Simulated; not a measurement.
# What NaNF6 (built on the sites of a database entry of NaSbF6) distorts into

Which phase does NaNF6 (built on the sites of a database entry of NaSbF6) fall into along its unstable mode, and how much energy does it gain?

Program: an electronic-structure code. Level of theory: DFT PBEsol, scalar-relativistic, plane waves, PAW. Results are calculated unless marked as measured.

The structure was built from a prototype and need not be the compound's stable phase.

## 1. Set-up

It takes space group Fm-3m (No. 225, cubic). The conventional cell has a = 7.777 Å, b = 7.777 Å, c = 7.777 Å, α = 90.00°, β = 90.00°, γ = 90.00°. Na has 6 F at 2.33 Å nearest. Nearest to N lie 6 F at 1.55 Å. Nearest to F lie 1 N at 1.55 Å and 1 Na at 2.33 Å. Farther neighbours and most contacts between anions are not listed.

Coordinates:

```cif
data_structure
_symmetry_space_group_name_H-M 'Fm-3m'
_symmetry_Int_Tables_number 225
_cell_length_a 7.7766
_cell_length_b 7.7766
_cell_length_c 7.7766
_cell_angle_alpha 90.000
_cell_angle_beta 90.000
_cell_angle_gamma 90.000
_cell_volume 470.30
loop_
_atom_site_label
_atom_site_type_symbol
_atom_site_symmetry_multiplicity
_atom_site_Wyckoff_symbol
_atom_site_fract_x
_atom_site_fract_y
_atom_site_fract_z
_atom_site_occupancy
Na1 Na 4 b 0.50000 0.00000 0.00000 1
N1 N 4 a 0.00000 0.00000 0.00000 1
F1 F 24 e 0.19986 0.00000 0.00000 1
```

## 2. The dispersion

The cell comes from relaxations at this level that are not shown. Stability and thermal properties need the whole zone. Linear response on a 2×2×2 q mesh gives force constants as far as a supercell of that size would, and the tensors from the zone-centre run are typed in so that the long-range dipole term is interpolated apart.

File input.yaml:

```yaml
crystal:
  lattice:
    - [0.0, 3.8883187031, 3.8883187031]
    - [3.8883187031, 0.0, 3.8883187031]
    - [3.8883187031, 3.8883187031, 0.0]
  atoms:
    - { symbol: Na, position: [0.5, 0.5, 0.5] }
    - { symbol: "N", position: [0.0, 0.0, 0.0] }
    - { symbol: F, position: [0.8001369953, 0.1998630047, 0.1998630047] }
    - { symbol: F, position: [0.1998630047, 0.8001369953, 0.1998630047] }
    - { symbol: F, position: [0.1998630047, 0.8001369953, 0.8001369953] }
    - { symbol: F, position: [0.8001369953, 0.1998630047, 0.8001369953] }
    - { symbol: F, position: [0.1998630047, 0.1998630047, 0.8001369953] }
    - { symbol: F, position: [0.8001369953, 0.8001369953, 0.1998630047] }
kpoints:
  mp_grid: { grid: [6, 6, 6] }
hamiltonian:
  xc: pbesol
scf:
  occupations: { method: fixed }
output:
  eigenvalues: true
phonons:
  method: dfpt
  qmesh: [2, 2, 2]
  temperatures: { t_max: 1000, t_step: 50 }
  qpath:
    path:
      - [[0.0, 0.0, 0.0], [0.5, 0.0, 0.5], [0.625, 0.25, 0.625]]
      - [[0.375, 0.375, 0.75], [0.0, 0.0, 0.0], [0.5, 0.5, 0.5], [0.5, 0.25, 0.75], [0.5, 0.0, 0.5]]
    npoints: 10
  non_analytic_term:
    high_frequency_dielectric_tensor: [[1.9293, 0.0, 0.0], [0.0, 1.9293, 0.0], [0.0, 0.0, 1.9293]]
    born_effective_charges:
      - { species: Na, tensor: [[1.2919, 0.0, 0.0], [0.0, 1.2919, 0.0], [0.0, 0.0, 1.2919]] }
      - { species: "N", tensor: [[3.3514, 0.0, 0.0], [0.0, 3.3514, 0.0], [0.0, 0.0, 3.3514]] }
      - { species: F, tensor: [[-1.6037, 0.0, 0.0], [0.0, -0.359, 0.0], [0.0, 0.0, -0.359]] }
      - { species: F, tensor: [[-0.359, 0.0, 0.0], [0.0, -1.6037, 0.0], [0.0, 0.0, -0.359]] }
      - { species: F, tensor: [[-1.6037, 0.0, 0.0], [0.0, -0.359, 0.0], [0.0, 0.0, -0.359]] }
      - { species: F, tensor: [[-0.359, 0.0, 0.0], [0.0, -1.6037, 0.0], [0.0, 0.0, -0.359]] }
      - { species: F, tensor: [[-0.359, 0.0, 0.0], [0.0, -0.359, 0.0], [0.0, 0.0, -1.6037]] }
      - { species: F, tensor: [[-0.359, 0.0, 0.0], [0.0, -0.359, 0.0], [0.0, 0.0, -1.6037]] }
    source: "zone-centre run at this cell"
```

Started as:

```sh
dft run input.yaml --threads 8 --pin off --max-ram 14336MiB --backend cpu --events-out ev --progress --plain --runs-dir out
```

Numbers of over 12 decimals in the logs are rounded to 6 here.

The program printed:

```text
Warning: phonons: the dynamical matrix that this run interpolates holds no multipole term above the dipole-dipole one, and a site of this crystal is no centre of inversion, so its interpolated transverse optical and acoustic branches and sound speeds can stay off near Gamma, and the density of states and the thermodynamics with them. What a run solves at a wave vector of phonons.qpoints, Gamma apart, where the deck admits one, is free of this, and under fd what a larger phonons.supercell samples
Engine: dft, aarch64-unknown-linux-gnu
Pseudopotentials: kind: paw
Pseudopotential: Na, paw, valence charge 9, recommended cutoff 420 eV (normal), Na.paw
Pseudopotential: N, paw, valence charge 5, recommended cutoff 420 eV (normal), N.paw
Pseudopotential: F, paw, valence charge 7, recommended cutoff 420 eV (normal), F.paw
Functional definition: PBEsol
  exchange = pbesol_x
  correlation = pbesol_c
Crystal: 8 atoms, lattice volume = 117.575 Å³
Basis set: ecut = 420 eV, 2277 PW (Γ), exchange–correlation on 80×80×80 points (8 copies of the dense FFT grid, shifted against one another)
Bands: 36, of which v1, the nominal top of the filled ones, is band 28 counted from 1 (27 counted from 0)
Symmetry: 48 space group operations
k-points: 16 of 216
Non-local potential: Na, projectors of the file, l = 0: 3, l = 1: 2, l = 2: 1
Non-local potential: N, projectors of the file, l = 0: 2, l = 1: 2, l = 2: 1
Non-local potential: F, projectors of the file, l = 0: 2, l = 1: 2, l = 2: 1
PAW form: soft (Blöchl's): semilocal exchange-correlation on the pseudo side does not see the compensation charge
PAW frozen core: Na, regenerated for the run's functional, and the local potential with it (the file was generated under x = pbe(κ = 0.804, μ = 0.219515), c = pbe(β = 0.066725))
PAW frozen core: N, regenerated for the run's functional, and the local potential with it (the file was generated under x = pbe(κ = 0.804, μ = 0.219515), c = pbe(β = 0.066725))
PAW frozen core: F, regenerated for the run's functional, and the local potential with it (the file was generated under x = pbe(κ = 0.804, μ = 0.219515), c = pbe(β = 0.066725))
PAW one-centre angular grid: Na, 110 points (default); XC on 64 Gauss nodes
PAW one-centre angular grid: N, 110 points (default); XC on 64 Gauss nodes
PAW one-centre angular grid: F, 110 points (default); XC on 64 Gauss nodes
Initial density: superposition of atomic densities (neutral atoms: chi_scale 0, normalization atom), corrected by the library's trained network
Initial wavefunctions: pseudopotential atomic-orbital guess
Functional: x = pbesol(κ = 0.804, μ = 0.123457), c = pbesol(β = 0.046)
SCF iter   1: F=—  HF=-6645.604632 eV  |F-HF|=—  |Δ(HF+E_count)|=         —  Δρ=9.05e-3  dr2=3.63e-2  ethr=1.77e-3  ⟨swp⟩=4.0  Hψ=2115  notcnv=0  defer=65
preconditioner: auto → Resta (q_TF=auto, 2.411 Å⁻¹)  ε∞=3.1  [insulator: Δε(μ)=1.841 eV  Ē_g=17.308 eV  n_scr=26 (ndim 8)  ℏωp=25.2 eV  f_vac=0.362  ε∞_Penn≈3.1]
SCF iter   2: F=—  HF=-6645.595304 eV  |F-HF|=—  |Δ(HF+E_count)|=   9.33e-3  Δρ=3.16e-3  dr2=4.33e-3  ethr=6.48e-5  ⟨swp⟩=2.8  Hψ=1147  notcnv=0  defer=91
SCF iter   3: F=—  HF=-6645.595511 eV  |F-HF|=—  |Δ(HF+E_count)|=   2.07e-4  Δρ=1.12e-3  dr2=1.48e-3  ethr=7.73e-6  ⟨swp⟩=3.0  Hψ=860  notcnv=0  defer=92
SCF iter   4: F=—  HF=-6645.595348 eV  |F-HF|=—  |Δ(HF+E_count)|=   1.64e-4  Δρ=4.71e-4  dr2=1.77e-4  ethr=2.65e-6  ⟨swp⟩=2.2  Hψ=779  notcnv=0  defer=92
SCF iter   5: F=—  HF=-6645.595428 eV  |F-HF|=—  |Δ(HF+E_count)|=   7.99e-5  Δρ=8.40e-5  dr2=1.55e-5  ethr=3.16e-7  ⟨swp⟩=2.2  Hψ=750  notcnv=0  defer=64
SCF iter   6: F=—  HF=-6645.595444 eV  |F-HF|=—  |Δ(HF+E_count)|=   1.69e-5  Δρ=2.08e-5  dr2=1.18e-6  ethr=2.77e-8  ⟨swp⟩=2.1  Hψ=664  notcnv=0  defer=64
SCF iter   7: F=—  HF=-6645.595447 eV  |F-HF|=—  |Δ(HF+E_count)|=   2.23e-6  Δρ=5.30e-6  dr2=4.10e-8  ethr=2.11e-9  ⟨swp⟩=2.2  Hψ=730  notcnv=0  defer=61
SCF iter   8: F=—  HF=-6645.595447 eV  |F-HF|=—  |Δ(HF+E_count)|=   3.95e-8  Δρ=3.38e-6  dr2=5.34e-9  ethr=7.32e-11  ⟨swp⟩=2.0  Hψ=922  notcnv=0  defer=61
SCF iter   9: F=—  HF=-6645.595447 eV  |F-HF|=—  |Δ(HF+E_count)|=  4.18e-11  Δρ=4.42e-7  dr2=1.04e-10  ethr=9.54e-12  ⟨swp⟩=2.0  Hψ=847  notcnv=0  defer=61
SCF iter  10: F=—  HF=-6645.595447 eV  |F-HF|=—  |Δ(HF+E_count)|=  3.27e-10  Δρ=1.35e-7  dr2=1.26e-11  ethr=1.00e-12  ⟨swp⟩=10.9  Hψ=3068  notcnv=0
SCF iter  11: F=-6645.595447 eV  HF=-6645.595447 eV  |F-HF|=3.64e-12  |Δ(HF+E_count)|=  1.18e-11  Δρ=3.42e-8  dr2=6.60e-13  ethr=1.00e-12  ⟨swp⟩=5.0  Hψ=2180  notcnv=0
SCF 1 converged in 11 iterations: F = -6645.595447 eV  dr2 = 6.60e-13
  greatest PAW one-centre occupation: 0.999 electrons in one spin orbital (limit 2), on the Na atom at site 0 (counted from 0), in its partial waves of l = 0
NSCF: frozen V_eff on 16 k-points
NSCF: frozen V_eff on 46 k-points
DFPT response loops at q = (0, 0, 0) (fractional): preconditioner auto → none (the input reference at scf.mixing.eps_inf says where Resta's filter doesn't serve); β = 0.50; Broyden in place of MSR1
NSCF: frozen V_eff on 224 k-points
DFPT response loops at q = (0, 0, -0.5) (fractional): mixed as the last ones told, above
NSCF: frozen V_eff on 136 k-points
DFPT response loops at q = (0, -0.5, -0.5) (fractional): mixed as the last ones told, above
SCF converged after 11 iterations
Free energy (F): -6645.595447 eV
Harris-Foulkes:  -6645.595447 eV  (|F-HF|=3.64e-12)
Internal energy: -6645.595447 eV  (E = F + TS)
E sigma→0 (E₀):  -6645.595447 eV
Fermi energy:    -1.940786 eV
--- Per-component energies (eV) ---
  E_band       = -696.487539
  E_kinetic    = 1469.489033
  E_local      = -6559.243581  (includes V_loc(G=0)·N_el)
  E_nonlocal   = 603.261616
  E_hartree    = 2480.011970
  E_xc         = -562.385828
  E_vxc        = -724.345231  (∫ρ·V_xc dr)
  E_paw        = -1531.882022  (= ΣΔE_a)
  E_vpaw       = -445.685836  (= ΣTr[D̂ρ^β])
  E_aug_tail   = 0.012567  (compensation charges beyond the density's cutoff)
  E_ewald      = -2545.196648
  E_core_change = 0.337448  (= ΣΔE_core)
  E_smearing   = -0.000000  (= −TS)
  E_closure    = 0.000000  (closes the sum)
  Σ components = -6645.595447   (vs F -6645.595447, Δ=0.00e0)
--- Band table (eV; the first three rows and the last of 16) ---
  k-point 0: bands = [... 24 lower, -2.9917, -1.9408, -1.9408, -1.9408, -0.0626, 3.6983, 3.6983, 3.6983, ... 4 higher]
  k-point 1: bands = [... 24 lower, -2.9760, -1.9739, -1.9739, -1.9596, 0.0698, 3.6039, 3.7580, 3.7580, ... 4 higher]
  k-point 2: bands = [... 24 lower, -2.9431, -2.0373, -2.0373, -1.9988, 0.3337, 3.4077, 3.8760, 3.8760, ... 4 higher]
  k-point 15: bands = [... 24 lower, -3.0694, -2.1779, -2.1149, -1.9991, 0.5453, 3.7505, 3.8463, 3.8951, ... 4 higher]
--- Phonons (Γ-DFPT): 4 representative perturbations + reference (Σ response iterations 16) ---
  ASR residual: 2.456e-4 → 0.000e0 eV/Å²; symmetrization residual: 2.911e-6 eV/Å²
  ASR residual per site (eV/Å²): 2.46e-4 6.24e-5 7.18e-5 7.18e-5 7.18e-5 7.18e-5 7.18e-5 7.18e-5
  Γ frequencies (cm⁻¹): -69.87 -69.87 -69.87 0.00 0.00 0.00 105.37 105.37 105.37 308.18 308.18 308.18 322.01 322.01 346.72 346.72 346.72 465.17 465.17 465.17 617.17 691.24 691.24 691.24
--- Phonons (arbitrary-q DFPT): 3 irreducible q on the 2×2×2 mesh ---
  q = [0.0000, 0.0000, 0.0000] (star 1, of the zone-centre solve; hermiticity 3.19e-7, symmetrization 1.02e-13): -69.87 -69.87 -69.87 0.00 0.00 0.00 105.37 105.37 105.37 308.18 308.18 308.18 322.01 322.01 346.72 346.72 346.72 465.17 465.17 465.17 617.17 691.24 691.24 691.24
  q = [0.0000, 0.0000, -0.5000] (star 4, 4 solved perturbations in 316 linear systems a pass and spin channel, the states on 112 of 216 k-point pairs; hermiticity 2.71e-7, symmetrization 1.20e-13): -69.44 -69.44 -67.47 42.05 42.05 77.74 127.46 127.46 173.79 307.56 308.68 308.68 319.96 319.96 338.00 338.00 461.29 464.39 464.39 464.80 618.05 676.25 676.25 781.42
  q = [0.0000, -0.5000, -0.5000] (star 3, 9 solved perturbations in 366 linear systems a pass and spin channel, the states on 68 of 216 k-point pairs; hermiticity 4.94e-7, symmetrization 3.32e-13): -69.64 -63.81 -63.81 -15.10 -10.09 -10.09 112.15 112.15 122.60 308.62 308.95 308.95 319.17 368.38 368.38 388.23 403.41 463.67 463.67 465.38 616.45 696.61 696.61 715.88
  sum rule: each row above includes the acoustic sum rule's correction from the zone centre's row sums; it moved no ω² by more than (1.70 cm⁻¹)²
  mesh force constants: q→R imaginary residual 2.45e-17; ASR residual 2.456e-4 → 0.000e0 eV/Å²; symmetrization residual 2.132e-14 eV/Å²
  interpolated dispersion: 63 rows × 24 modes
  density of states and harmonic sums: on the 14×14×14 q-mesh, interpolated from the force constants of a 2×2×2 supercell (with the dipole–dipole term of supplied tensors)
  largest difference from the sums on the solved wave vectors: F 4.06e-1 eV, S 5.30e-4 and C_V 1.23e-4 eV/K
  zero-point energy: 0.457766 eV/cell   skipped modes (ω ≤ 0): 331, of them read as no rigid motion or as one in doubt: 328 (3.069e0 modes/cell left out, lowest -69.87 cm⁻¹)   left out of the sums: 1.28e-1 of the cell's modes: C_V's classical limit lies that fraction below 3 k_B per atom; for a crystal, a wire or a layer, F and S can be off by more, and a phonons.interpolated_qmesh denser along its periods is the remedy for the sampling
```

The job ended after 60 s (8 threads of Arm Neoverse V2, shared host; peak memory 1.4 GiB; 7.4 min of CPU time).

Reading the cycles: dr2 is the Hartree energy of the density residual (eV), the measure of convergence; HF is the Harris–Foulkes estimate of the energy, which meets the free energy F at convergence.

This step gave:

```yaml
gap_on_the_k_mesh: 1.878 eV
volume_per_atom: 14.70 Å³
sum_rule_residual_before_enforcement: 2.46e-4 eV/Å²
lowest_frequency_on_the_path: -69.87 cm⁻¹
point_group: m-3m
highest_frequency_on_the_path_or_at_a_solved_wavevector: 783.5 cm⁻¹
highest_optical_mode_at_the_zone_centre_no_lo_to_term: 691.2 cm⁻¹
lowest_optical_zone_centre_mode: -69.87 cm⁻¹
lowest_mode_on_the_q_mesh_acoustic_modes_at_gamma_apart: -69.87 cm⁻¹
```

Frequencies (cm⁻¹) solved at each irreducible wavevector; negative means imaginary. Frequencies by wavevector, by row:

```csv
q in reciprocal lattice units,star,mode 1,mode 2,mode 3,mode 4,mode 22,mode 23,mode 24
0 0 0,1,-69.9,-69.9,-69.9,0,691.2,691.2,691.2
0 0 -0.5,4,-69.4,-69.4,-67.5,42,676.2,676.2,781.4
0 -0.5 -0.5,3,-69.6,-63.8,-63.8,-15.1,696.6,696.6,715.9
```

Interpolated from a 2×2×2 q mesh, with the LO-TO term (at Γ the limit along the path; where Γ stands inside the path, tables give the limit on arrival). Phonon branches along the path, in cm⁻¹:

```csv
point,branch 1,branch 2,branch 3,branch 4,branch 21,branch 22,branch 23,branch 24
Γ,-70,-70,-70,0,617,691,691,784
halfway,-70,-68,-68,5,617,695,695,751
X,-70,-64,-64,-15,616,697,697,716
halfway,-70,-64,-64,-12,616,694,702,714
U,-69,-66,-65,2,617,686,709,716
jump to K,-69,-66,-65,2,617,686,709,716
halfway,-69,-69,-68,9,618,677,697,768
Γ,-70,-70,-70,0,617,691,691,784
halfway,-70,-70,-69,33,618,684,684,782
L,-69,-69,-68,42,618,676,676,781
halfway,-69,-68,-66,44,617,681,691,750
W,-68,-68,-64,4,617,700,705,705
halfway,-69,-65,-64,-10,617,698,699,712
X,-70,-64,-64,-15,616,697,697,716
```

Symmetry leaves 3 wavevectors to solve. The lowest mode among them, the acoustic zeros apart, lies at Γ and is imaginary, 69.9i cm⁻¹, so the energy falls along it.

## 3. The mode frozen in, largest atomic shift 0 Å

The mode followed lies at Γ with frequency 69.9i cm⁻¹ and is 3-fold degenerate, the softest among the wavevectors solved. At small amplitude the distorted cell has space group no. 148 by a symmetry search on the positions. The undistorted cell that holds it gives the zero of energy on the same k mesh.

input.yaml, the sections that differ from step 2:

```yaml
scf:
  occupations: { method: gaussian, width: 0.02 }
output:
  forces: true
  stress: true
  eigenvalues: true
# crystal, kpoints, hamiltonian: as in step 2
# phonons: removed
```

The program printed:

```text
[...]
Crystal: 8 atoms, lattice volume = 117.575 Å³
Basis set: ecut = 420 eV, 2277 PW (Γ), exchange–correlation on 80×80×80 points (8 copies of the dense FFT grid, shifted against one another)
Bands: 36, of which v1, the nominal top of the filled ones, is band 28 counted from 1 (27 counted from 0)
Symmetry: 48 space group operations
[...]
k-points: 16 of 216
[...]
k-point 0: bands = [... 24 lower, -2.9917, -1.9407, -1.9407, -1.9407, -0.0626, 3.6984, 3.6984, 3.6984, ... 1 higher]
  k-point 1: bands = [... 24 lower, -2.9760, -1.9739, -1.9739, -1.9596, 0.0699, 3.6039, 3.7581, 3.7581, ... 1 higher]
  k-point 2: bands = [... 24 lower, -2.9430, -2.0373, -2.0373, -1.9988, 0.3338, 3.4077, 3.8761, 3.8761, ... 1 higher]
  k-point 15: bands = [... 24 lower, -3.0694, -2.1779, -2.1149, -1.9991, 0.5454, 3.7506, 3.8463, 3.8951, ... 1 higher]
[key lines of the parts left out:]
SCF converged after 7 iterations
Free energy (F): -6645.595447 eV
Fermi energy:    -1.001548 eV
P = ⅓ Tr σ = 0.0066 GPa (0.066 kbar)
```

The job ended after 0.67 s (8 threads; peak memory 0.48 GiB; 4 s of CPU time).

Numbers from this step:

| Item | Value |
| --- | --- |
| pressure | 0.006614 GPa |
| energy from the undistorted cell | 0 meV/atom |

At this level the gap is 1.88 eV on the k-mesh of the self-consistent run, which can miss the band edges.

## 4. The mode frozen in, largest atomic shift 0.22 Å

The atoms are moved along the unstable eigenvector, the largest shift by 0.22 Å, with the cell fixed.

input.yaml, the sections that differ from step 3:

```yaml
crystal:
  lattice:
    - [0.0, 3.8883187031, 3.8883187031]
    - [3.8883187031, 0.0, 3.8883187031]
    - [3.8883187031, 3.8883187031, 0.0]
  atoms:
    - { symbol: Na, position: [0.5, 0.5, 0.5] }
    - { symbol: "N", position: [0.0, 0.0, 0.0] }
    - { symbol: F, position: [0.7601290886, 0.1998630047, 0.1998630047] }
    - { symbol: F, position: [0.1998630047, 0.840144902, 0.1998630047] }
    - { symbol: F, position: [0.2398709114, 0.8001369953, 0.8001369953] }
    - { symbol: F, position: [0.8001369953, 0.159855098, 0.8001369953] }
    - { symbol: F, position: [0.159855098, 0.2398709114, 0.8001369953] }
    - { symbol: F, position: [0.840144902, 0.7601290886, 0.1998630047] }
# kpoints, hamiltonian, scf, output: as in step 3
```

The program printed:

```text
[...]
Crystal: 8 atoms, lattice volume = 117.575 Å³
Basis set: ecut = 420 eV, 2277 PW (Γ), exchange–correlation on 80×80×80 points (8 copies of the dense FFT grid, shifted against one another)
Bands: 36, of which v1, the nominal top of the filled ones, is band 28 counted from 1 (27 counted from 0)
Symmetry: 6 space group operations
[...]
k-points: 40 of 216
[...]
k-point 0: bands = [... 24 lower, -2.9658, -2.0565, -2.0115, -2.0115, -0.2594, 3.4348, 3.4836, 3.4836, ... 1 higher]
  k-point 1: bands = [... 24 lower, -3.0068, -2.0660, -2.0406, -2.0406, -0.1382, 3.3547, 3.5365, 3.5365, ... 1 higher]
  k-point 2: bands = [... 24 lower, -3.0464, -2.0967, -2.0967, -2.0861, 0.0975, 3.1903, 3.6414, 3.6414, ... 1 higher]
  k-point 39: bands = [... 24 lower, -2.9965, -2.1818, -2.1068, -2.0981, 0.2596, 3.4010, 3.5888, 3.6586, ... 1 higher]
[key lines of the parts left out:]
SCF converged after 7 iterations
Free energy (F): -6645.620687 eV
Fermi energy:    -1.135388 eV
P = ⅓ Tr σ = -1.5775 GPa (-15.775 kbar)
```

The job ended after 1.3 s (8 threads; peak memory 0.56 GiB).

This step gave:

```yaml
pressure: -1.578 GPa
gap_on_the_k_mesh: 1.752 eV
energy_from_the_undistorted_cell: -3.155 meV/atom
```

The energy, extrapolated to zero smearing, is -3.15 meV/atom against the undistorted cell.

The run ends at a pressure of -1.58 GPa, with forces up to 0.37 eV/Å.

## 5. Energy along the mode, all amplitudes (two of the runs are shown above)

An imaginary frequency means negative curvature, so the energy should fall and then rise again as anharmonic terms take over.

This step gave:

```yaml
depth_at_the_lowest_point_sampled: 3.155 meV/atom
largest_atomic_shift_at_that_point: 0.22 Å
```

Table of energy from the parent by largest atomic shift:

```csv
largest atomic shift (Å),energy from the parent (meV/atom)
0.000,0
0.040,-0.201
0.080,-0.761
0.140,-1.99
0.220,-3.15
0.320,-0.358
0.450,18.9
```

Displacement at unit largest shift by atom:

```csv
atom,x (Å),y (Å),z (Å),size
Na1,0.000,0.000,0.000,0.000
N2,0.000,0.000,0.000,0.000
F3,0.000,-0.707,-0.707,1.000
F4,0.707,0.000,0.707,1.000
F5,0.000,0.707,0.707,1.000
F6,-0.707,0.000,-0.707,1.000
F7,0.707,-0.707,0.000,1.000
F8,-0.707,0.707,0.000,1.000
```

The lowest of the steps tried is at 0.22 Å, 3.15 meV/atom below the parent; the bottom of the well need not coincide with a step.

(Part 1 of 3 ends here.)

[Logs are printed without paths, hosts, clocks, repeated set-up lines and the standing remarks that a program may print on its own settings, such as how far it seeks lower states.]

[Hosts, paths, dates, database ids (printed as entryN), source tags and the programs' standing remarks are cut or masked in the printed files.]
